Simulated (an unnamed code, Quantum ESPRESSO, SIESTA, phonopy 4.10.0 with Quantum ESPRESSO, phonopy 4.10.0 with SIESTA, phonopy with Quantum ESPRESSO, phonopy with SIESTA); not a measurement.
# PbSe2 (P-6m2): converging finite-displacement phonons

Which setting is enough for the force constants of PbSe2 (P-6m2)?

Method: DFT LDA, plane waves, GBRV ultrasoft pseudopotentials (first level), in Quantum ESPRESSO 7.5.

Report form: the programs' logs are mostly left out.

### 1. Set-up

The cell holds 3 atoms: 1 Pb and 2 Se. Cell: a = 3.950 Å, b = 3.950 Å, c = 20.000 Å, α = 90.0°, β = 90.0°, γ = 120.0°. Vacuum lies along c.

### 2. A first look

A cheap run with smearing and empty bands tells whether the crystal has a gap, which sets the smearing width and the k meshes later on.

This step: DFT LDA, scalar-relativistic, plane waves, PAW; PAW set soft_1 (unnamed code).

Input file input.yaml:

```yaml
crystal:
  lattice:
    - [3.95, 0.0, 0.0]
    - [-1.975, 3.4208, 0.0]
    - [0.0, 0.0, 20.0]
  atoms:
    - { symbol: Pb, position: [0.333333, 0.666667, 0.5] }
    - { symbol: Se, position: [0.666667, 0.333333, 0.58325] }
    - { symbol: Se, position: [0.666667, 0.333333, 0.41675] }
kpoints:
  mp_grid: { grid: [6, 6, 1] }
hamiltonian:
  xc: lda
  pseudopotentials: { kind: paw, paw: { folder: soft_1 }, xc_functional: pbe }
scf:
  occupations: { method: gaussian, width: 0.1 }
output:
  forces: true
  stress: true
  eigenvalues: true
```

Started as:

```bash
$ dft run input.yaml --threads 4 --pin off --max-ram 9216MiB --backend cpu --events-out ev --progress --plain --runs-dir out
```

Wall time 1.5 s (4 threads of Arm Neoverse V2, shared host); peak memory 0.47 GiB.

Worked out from the results:

```
gap on the k-mesh : 0 eV
area per atom     : 4.504 Å²
```

No gap opens on this mesh, so smearing is kept.

### 3. The level's own cell, Quantum ESPRESSO LDA

A level has its own equilibrium cell, which is sought here; levels that aren't relaxed below take the first one's cell. Plane waves with GBRV ultrasoft potentials: the basis doesn't move with the atoms and converges with the cutoff.

This step: DFT LDA, plane waves, GBRV ultrasoft pseudopotentials (Quantum ESPRESSO 7.5).

Input file relax.py:

```python
import os
import numpy as np
from ase.io import read, write
from ase.calculators.espresso import Espresso, EspressoProfile
from ase.constraints import FixSymmetry
from ase.optimize import BFGS
from ase.filters import FrechetCellFilter

def calculator(label):
    return Espresso(profile=EspressoProfile(command='mpirun -n 4 pw.x -nk 4', pseudo_dir=os.path.abspath('pseudo')), directory=label,
                    pseudopotentials={'Pb': 'Pb.upf', 'Se': 'Se.upf'}, kpts=(12, 12, 1),
                    input_data=dict(ecutwfc=54.0, ecutrho=324.0, occupations='smearing', smearing='fd', degauss=0.00735, conv_thr=1e-10,
                                    mixing_beta=0.7, electron_maxstep=200, tprnfor=True, tstress=True, disk_io='none'))

atoms = read('POSCAR')
atoms.set_constraint(FixSymmetry(atoms, symprec=1e-3))
atoms.calc = calculator('relax')
opt = BFGS(FrechetCellFilter(atoms, mask=[1, 1, 0, 0, 0, 1]), trajectory='relax.traj')
if not opt.run(fmax=0.002, steps=80):
    raise RuntimeError('relaxation not converged')
print('cell', atoms.cell.cellpar().round(4), 'volume per atom', round(atoms.get_volume() / len(atoms), 4))
```

Input file POSCAR:

```
Pb Se
 1.0000000000000000
     3.9500000000000002    0.0000000000000000    0.0000000000000000
    -1.9750000000000001    3.4207999999999998    0.0000000000000000
     0.0000000000000000    0.0000000000000000   20.0000000000000000
 Pb  Se 
   1   2
Direct
  0.3333330000000000  0.6666670000000000  0.5000000000000000
  0.6666669999999999  0.3333329999999999  0.5832500000000000
  0.6666669999999999  0.3333329999999999  0.4167500000000001
```

Started as:

```bash
$ python relax.py
```

Hardware: 4 MPI ranks.

Step by step:

| step | energy less that of the first step (eV) | largest force (eV/Å) | volume (Å³) |
| --- | --- | --- | --- |
| 1 | 0.0000 | 0.6658 | 270.24 |
| 2 | -0.0144 | 0.6009 | 269.51 |
| 3 | -0.1130 | 0.1790 | 257.79 |
| 4 | -0.1182 | 0.1827 | 256.19 |
| 5 | -0.1385 | 0.0633 | 245.75 |
| 6 | -0.1391 | 0.0230 | 245.89 |
| 7 | -0.1392 | 0.0012 | 246.28 |

| cell as run | before | after | change |
| --- | --- | --- | --- |
| a (Å) | 3.950 | 3.771 | -4.5 % |
| b (Å) | 3.950 | 3.771 | -4.5 % |

The atoms that moved most (Å, along periodic axes as changes of fractional coordinates times the final cell, across vacuum about the mean position):

| atom | dx | dy | dz | length |
| --- | --- | --- | --- | --- |
| Se3 | 0.000 | 0.000 | -0.147 | 0.147 |
| Se2 | 0.000 | 0.000 | 0.147 | 0.147 |

The relaxed structure:

```xyz
3
Lattice="3.7708 0.0000 0.0000 -1.8854 3.2656 0.0000 0.0000 0.0000 20.0000" Properties=species:S:1:pos:R:3
Pb    0.0000    2.1771   10.0000
Se    1.8854    1.0885   11.8123
Se    1.8854    1.0885    8.1877
```

Worked out from the results:

```yaml
area_per_atom: 4.105 Å²
```

The cutoff is raised for this step, since the stress converges more slowly than the forces and a low one would shrink the cell.

### 4. Displaced cells, Quantum ESPRESSO LDA (own cell)

At the zone centre all cells move alike, so single atoms of the unit cell are moved, by 0.02 Å along the few directions that symmetry leaves unlike. A plane-wave run of another program serves as the yardstick of the series.

Input file forces.py:

```python
import os
import numpy as np
from ase.io import read, write
from ase.calculators.espresso import Espresso, EspressoProfile
from glob import glob

def calculator(label):
    return Espresso(profile=EspressoProfile(command='mpirun -n 4 pw.x -nk 4', pseudo_dir=os.path.abspath('pseudo')), directory=label,
                    pseudopotentials={'Pb': 'Pb.upf', 'Se': 'Se.upf'}, kpts=(12, 12, 1),
                    input_data=dict(ecutwfc=40.0, ecutrho=240.0, occupations='smearing', smearing='fd', degauss=0.00735, conv_thr=1e-10,
                                    mixing_beta=0.7, electron_maxstep=200, tprnfor=True, tstress=False, disk_io='none'))

forces = []
for name in sorted(glob('POSCAR-*')):
    atoms = read(name, format='vasp')
    atoms.calc = calculator(name.replace('POSCAR', 'disp'))
    forces.append(atoms.get_forces())
    print(name, 'energy', round(atoms.get_potential_energy(), 6), 'eV  largest force', round(float(abs(forces[-1]).max()), 5), 'eV/A', flush=True)
np.save('forces.npy', np.array(forces))
```

Input file POSCAR:

```
Pb Se
 1.0000000000000000
     3.7708034863287638    0.0000000000000000    0.0000000000000000
    -1.8854017181643818    3.2656116262733939    0.0000000000000000
     0.0000000000000000    0.0000000000000000   20.0000000000000000
 Pb  Se 
   1   2
Direct
  0.3333333333333334  0.6666666666666666  0.5000000000000000
  0.6666666666666666  0.3333333333333334  0.5906155000000001
  0.6666666666666666  0.3333333333333334  0.4093845000000000
```

Input file displace.py:

```python
import phonopy
from phonopy.interface.calculator import read_crystal_structure, write_supercells_with_displacements

cell, info = read_crystal_structure('POSCAR', interface_mode='vasp')
ph = phonopy.Phonopy(cell, supercell_matrix=[1, 1, 1], primitive_matrix='P')
ph.generate_displacements(distance=0.02, is_diagonal=False)
write_supercells_with_displacements('vasp', ph.supercell, ph.supercells_with_displacements)
ph.save('phonopy_disp.yaml')
print(len(ph.supercells_with_displacements), 'displaced supercells of', len(ph.supercell), 'atoms')
```

Started as:

```bash
$ python displace.py
$ python forces.py
```

Hardware: 4 MPI ranks.

The largest force components lie between 0.039 and 0.13 eV/Å. The forces are taken at 40 Ry, well under the cutoff of the relaxation, so they carry a larger basis error.

### 5. From forces to phonons, Quantum ESPRESSO LDA (own cell)

Forces over shifts give the constants, symmetry fills in the rest, and the drift of the forces is removed so that the acoustic modes vanish at Γ.

Input file phonons.py:

```python
import numpy as np
import phonopy

ph = phonopy.load('phonopy_disp.yaml', produce_fc=False, is_nac=False)
f = np.load('forces.npy')
ph.forces = f - f.mean(axis=1, keepdims=True)
ph.produce_force_constants()
ph.symmetrize_force_constants()
ph.run_qpoints([[0, 0, 0]])
print('THz', np.round(ph.qpoints.frequencies[0], 3))
ph.set_irreps([0, 0, 0], degeneracy_tolerance=0.05)
ph.show_irreps()
```

Started as:

```bash
$ python phonons.py
```

Worked out from the results:

```yaml
highest_optical_zone_centre_mode_no_lo_to_term: 148.9 cm⁻¹
lowest_optical_zone_centre_mode: -54.74 cm⁻¹
```

No LO-TO term; unit eigenvectors of the mass-weighted matrix. The modes at Γ (shares of kinetic energy by element, %) (negative means imaginary):

| mode | frequency (cm⁻¹) | Pb % | Se % |
| --- | --- | --- | --- |
| 1 | -54.7 | 0 | 100 |
| 2 | -54.7 | 0 | 100 |
| 3 | 0.0 | 57 | 43 |
| 4 | 0.0 | 57 | 43 |
| 5 | 0.0 | 57 | 43 |
| 6 | 108.7 | 43 | 57 |
| 7 | 108.7 | 43 | 57 |
| 8 | 138.0 | 43 | 57 |
| 9 | 148.9 | 0 | 100 |

Displacements in mode 1 (-54.7 cm⁻¹), the largest set to 1:
```
Pb1  0.00  0.00  0.00
Se2  1.00 -0.27  0.00
Se3 -1.00  0.27  0.00
```

Displacements in mode 8 (138.0 cm⁻¹), the largest set to 1:
```
Pb1  0.00  0.00  0.76
Se2  0.00  0.00 -1.00
Se3  0.00  0.00 -1.00
```

The lowest optical mode at Γ is imaginary, 55i cm⁻¹.

### 6. Displaced cells, energy shift 0.001 Ry

The energy shift sets how far the orbitals reach: a small one means longer, softer and dearer orbitals. Strictly confined atomic orbitals (SZ) keep the basis small; forces then carry an error of the basis and a ripple from the real-space grid.

This step: DFT LDA, numerical atomic orbitals (SZ), PseudoDojo norm-conserving pseudopotentials converted to PSML (SIESTA 5.4.2).

Input file forces.py:

```python
import os
import numpy as np
from ase.io import read, write
from ase.units import Rydberg
from ase.calculators.siesta import Siesta
from ase.calculators.siesta.parameters import Species
from glob import glob

def calculator(label):
    return Siesta(label='siesta', directory=label, command='mpirun -n 4 siesta < PREFIX.fdf > PREFIX.out', xc='PW92', basis_set='SZ',
                  energy_shift=0.001 * Rydberg, mesh_cutoff=800 * Rydberg, spin='non-polarized', pseudo_path=os.path.abspath('pseudo'), symlink_pseudos=True,
                  species=[Species(symbol=e, basis_set='SZ', pseudopotential=e + '.psml') for e in ['Pb', 'Se']],
                  fdf_arguments={'kgrid.MonkhorstPack': ['15 0 0 0.0', '0 15 0 0.0', '0 0 1 0.0'], 'SCF.DM.Tolerance': 1e-6, 'MaxSCFIterations': 200, 'SCF.MustConverge': True,
                                 'ElectronicTemperature': '0.1 eV', 'SCF.Mixer.Weight': 0.2, 'SCF.Mixer.History': 8, 'Diag.ParallelOverK': True,
                                 'Grid.CellSampling': ['0.5 0.5 0.0', '0.5 0.0 0.5', '0.0 0.5 0.5']})

forces = []
for name in sorted(glob('POSCAR-*')):
    atoms = read(name, format='vasp')
    atoms.calc = calculator(name.replace('POSCAR', 'disp'))
    forces.append(atoms.get_forces())
    print(name, 'energy', round(atoms.get_potential_energy(), 6), 'eV  largest force', round(float(abs(forces[-1]).max()), 5), 'eV/A', flush=True)
np.save('forces.npy', np.array(forces))
```

POSCAR is that of step 4.

displace.py is that of step 4.

Started as:

```bash
$ python displace.py
$ python forces.py
```

The largest force components lie between 1.3 and 1.4 eV/Å.

### 7. Force constants by phonopy, energy shift 0.001 Ry

phonons.py is that of step 5.

Started as:

```bash
$ python phonons.py
```

The highest optical mode goes from 149 cm⁻¹ in the first run to 173 cm⁻¹ in the same cell. The imaginary modes of the first level are gone.

### 8. The two compared: Quantum ESPRESSO LDA GBRV ultrasoft 40 (own cell) and SIESTA LDA SZ, shift 0.001 Ry

Modes are matched by rank at each shared wavevector, so modes of unlike symmetry can be paired where their order differs.

Worked out from the results:

```yaml
root_mean_square_difference: 65.55 cm⁻¹
largest_difference: 102.6 cm⁻¹
```

Mode numbers are those of the first run; the acoustic modes at Γ are left out. Frequencies side by side, by row:

| q (reciprocal lattice) | mode | Quantum ESPRESSO LDA GBRV ultrasoft 40 (own cell) (cm⁻¹) | SIESTA LDA SZ, shift 0.001 Ry (cm⁻¹) |
| --- | --- | --- | --- |
| 0 0 0 | 1 | -54.74 | 47.82 |
| 0 0 0 | 2 | -54.74 | 47.82 |
| 0 0 0 | 6 | 108.7 | 148.1 |
| 0 0 0 | 7 | 108.7 | 148.1 |
| 0 0 0 | 8 | 138 | 170.9 |
| 0 0 0 | 9 | 148.9 | 172.6 |

The largest difference on the solved modes is 102.6 cm⁻¹, 69 % of the first level's highest frequency, between 55i and 48 cm⁻¹ as paired by rank.

### 9. Displaced cells, energy shift 0.005 Ry

Edit forces.py of step 6 so:

```diff
@@ -10,3 +10,3 @@
     return Siesta(label='siesta', directory=label, command='mpirun -n 4 siesta < PREFIX.fdf > PREFIX.out', xc='PW92', basis_set='SZ',
-                  energy_shift=0.001 * Rydberg, mesh_cutoff=800 * Rydberg, spin='non-polarized', pseudo_path=os.path.abspath('pseudo'), symlink_pseudos=True,
+                  energy_shift=0.005 * Rydberg, mesh_cutoff=800 * Rydberg, spin='non-polarized', pseudo_path=os.path.abspath('pseudo'), symlink_pseudos=True,
                   species=[Species(symbol=e, basis_set='SZ', pseudopotential=e + '.psml') for e in ['Pb', 'Se']],
```

POSCAR is that of step 6.

displace.py is that of step 6.

Started as:

```bash
$ python displace.py
$ python forces.py
```

Hardware: 4 MPI ranks.

The largest force components lie between 1.1 and 1.2 eV/Å.

### 10. From forces to phonons, energy shift 0.005 Ry

phonons.py is that of step 7.

Started as:

```bash
$ python phonons.py
```

The highest optical mode goes from 149 cm⁻¹ in the first run to 173 cm⁻¹ in the same cell. The imaginary modes of the first level are gone.

### 11. Side by side: Quantum ESPRESSO LDA GBRV ultrasoft 40 (own cell) and SIESTA LDA SZ, shift 0.005 Ry

Modes are paired by rank here, not by symmetry.

Worked out from the results:

* root-mean-square difference: 64.27 cm⁻¹
* largest difference: 100.7 cm⁻¹

Mode numbers are those of the first run; the acoustic modes at Γ are left out. Frequencies side by side, by row:

| q (reciprocal lattice) | mode | Quantum ESPRESSO LDA GBRV ultrasoft 40 (own cell) (cm⁻¹) | SIESTA LDA SZ, shift 0.005 Ry (cm⁻¹) |
| --- | --- | --- | --- |
| 0 0 0 | 1 | -54.74 | 45.97 |
| 0 0 0 | 2 | -54.74 | 45.97 |
| 0 0 0 | 6 | 108.7 | 147.1 |
| 0 0 0 | 7 | 108.7 | 147.1 |
| 0 0 0 | 8 | 138 | 169 |
| 0 0 0 | 9 | 148.9 | 173.1 |

The largest difference on the solved modes is 100.7 cm⁻¹, 68 % of the first level's highest frequency, between 55i and 46 cm⁻¹ as paired by rank.

### 12. Forces on displaced atoms, energy shift 0.01 Ry

Edit forces.py of step 9 so:

```diff
@@ -10,3 +10,3 @@
     return Siesta(label='siesta', directory=label, command='mpirun -n 4 siesta < PREFIX.fdf > PREFIX.out', xc='PW92', basis_set='SZ',
-                  energy_shift=0.005 * Rydberg, mesh_cutoff=800 * Rydberg, spin='non-polarized', pseudo_path=os.path.abspath('pseudo'), symlink_pseudos=True,
+                  energy_shift=0.01 * Rydberg, mesh_cutoff=800 * Rydberg, spin='non-polarized', pseudo_path=os.path.abspath('pseudo'), symlink_pseudos=True,
                   species=[Species(symbol=e, basis_set='SZ', pseudopotential=e + '.psml') for e in ['Pb', 'Se']],
```

POSCAR is that of step 9.

displace.py is that of step 9.

Started as:

```bash
$ python displace.py
$ python forces.py
```

The largest force components lie between 0.77 and 0.94 eV/Å.

### 13. Force constants by phonopy, energy shift 0.01 Ry

phonons.py is that of step 10.

Started as:

```bash
$ python phonons.py
```

The highest optical mode goes from 149 cm⁻¹ in the first run to 174 cm⁻¹ in the same cell. The imaginary modes of the first level are gone.

### 14. Side by side: Quantum ESPRESSO LDA GBRV ultrasoft 40 (own cell) and SIESTA LDA SZ, shift 0.01 Ry

Numbers from this step:

| Property | Result |
| --- | --- |
| root-mean-square difference | 65.17 cm⁻¹ |
| largest difference | 102.4 cm⁻¹ |

Mode numbers are those of the first run; the acoustic modes at Γ are left out. Frequencies side by side, by row:

| q (reciprocal lattice) | mode | Quantum ESPRESSO LDA GBRV ultrasoft 40 (own cell) (cm⁻¹) | SIESTA LDA SZ, shift 0.01 Ry (cm⁻¹) |
| --- | --- | --- | --- |
| 0 0 0 | 1 | -54.74 | 47.62 |
| 0 0 0 | 2 | -54.74 | 47.62 |
| 0 0 0 | 6 | 108.7 | 146.5 |
| 0 0 0 | 7 | 108.7 | 146.5 |
| 0 0 0 | 8 | 138 | 170.6 |
| 0 0 0 | 9 | 148.9 | 173.7 |

The largest difference on the solved modes is 102.4 cm⁻¹, 69 % of the first level's highest frequency, between 55i and 48 cm⁻¹ as paired by rank.

### 15. Displaced cells, energy shift 0.02 Ry

Edit forces.py of step 12 so:

```diff
@@ -10,3 +10,3 @@
     return Siesta(label='siesta', directory=label, command='mpirun -n 4 siesta < PREFIX.fdf > PREFIX.out', xc='PW92', basis_set='SZ',
-                  energy_shift=0.01 * Rydberg, mesh_cutoff=800 * Rydberg, spin='non-polarized', pseudo_path=os.path.abspath('pseudo'), symlink_pseudos=True,
+                  energy_shift=0.02 * Rydberg, mesh_cutoff=800 * Rydberg, spin='non-polarized', pseudo_path=os.path.abspath('pseudo'), symlink_pseudos=True,
                   species=[Species(symbol=e, basis_set='SZ', pseudopotential=e + '.psml') for e in ['Pb', 'Se']],
```

POSCAR is that of step 12.

displace.py is that of step 12.

Started as:

```bash
$ python displace.py
$ python forces.py
```

Hardware: 4 MPI ranks.

The largest force components lie between 0.070 and 0.22 eV/Å.

### 16. Force constants by phonopy, energy shift 0.02 Ry

phonons.py is that of step 13.

Started as:

```bash
$ python phonons.py
```

The highest optical mode goes from 149 cm⁻¹ in the first run to 182 cm⁻¹ in the same cell. The imaginary modes of the first level are gone.

### 17. Side by side: Quantum ESPRESSO LDA GBRV ultrasoft 40 (own cell) and SIESTA LDA SZ, shift 0.02 Ry

Numbers from this step:

| Quantity | Value |
| --- | --- |
| root-mean-square difference | 65.07 cm⁻¹ |
| largest difference | 99.99 cm⁻¹ |

Mode numbers are those of the first run; the acoustic modes at Γ are left out. Frequencies side by side, by row:

| q (reciprocal lattice) | mode | Quantum ESPRESSO LDA GBRV ultrasoft 40 (own cell) (cm⁻¹) | SIESTA LDA SZ, shift 0.02 Ry (cm⁻¹) |
| --- | --- | --- | --- |
| 0 0 0 | 1 | -54.74 | 45.25 |
| 0 0 0 | 2 | -54.74 | 45.25 |
| 0 0 0 | 6 | 108.7 | 146 |
| 0 0 0 | 7 | 108.7 | 146 |
| 0 0 0 | 8 | 138 | 177.5 |
| 0 0 0 | 9 | 148.9 | 181.5 |

The largest difference on the solved modes is 100.0 cm⁻¹, 67 % of the first level's highest frequency, between 55i and 45 cm⁻¹ as paired by rank.

(Part 1 of 2 ends here.)

[Host names and launcher messages were left out of these logs when they were recorded.]

[Logs are printed without paths, hosts, clocks, repeated set-up lines and the standing remarks that a program may print on its own settings, such as how far it seeks lower states.]

[Hosts, paths, dates, database ids (printed as entryN), source tags and the programs' standing remarks are cut or masked in the printed files.]
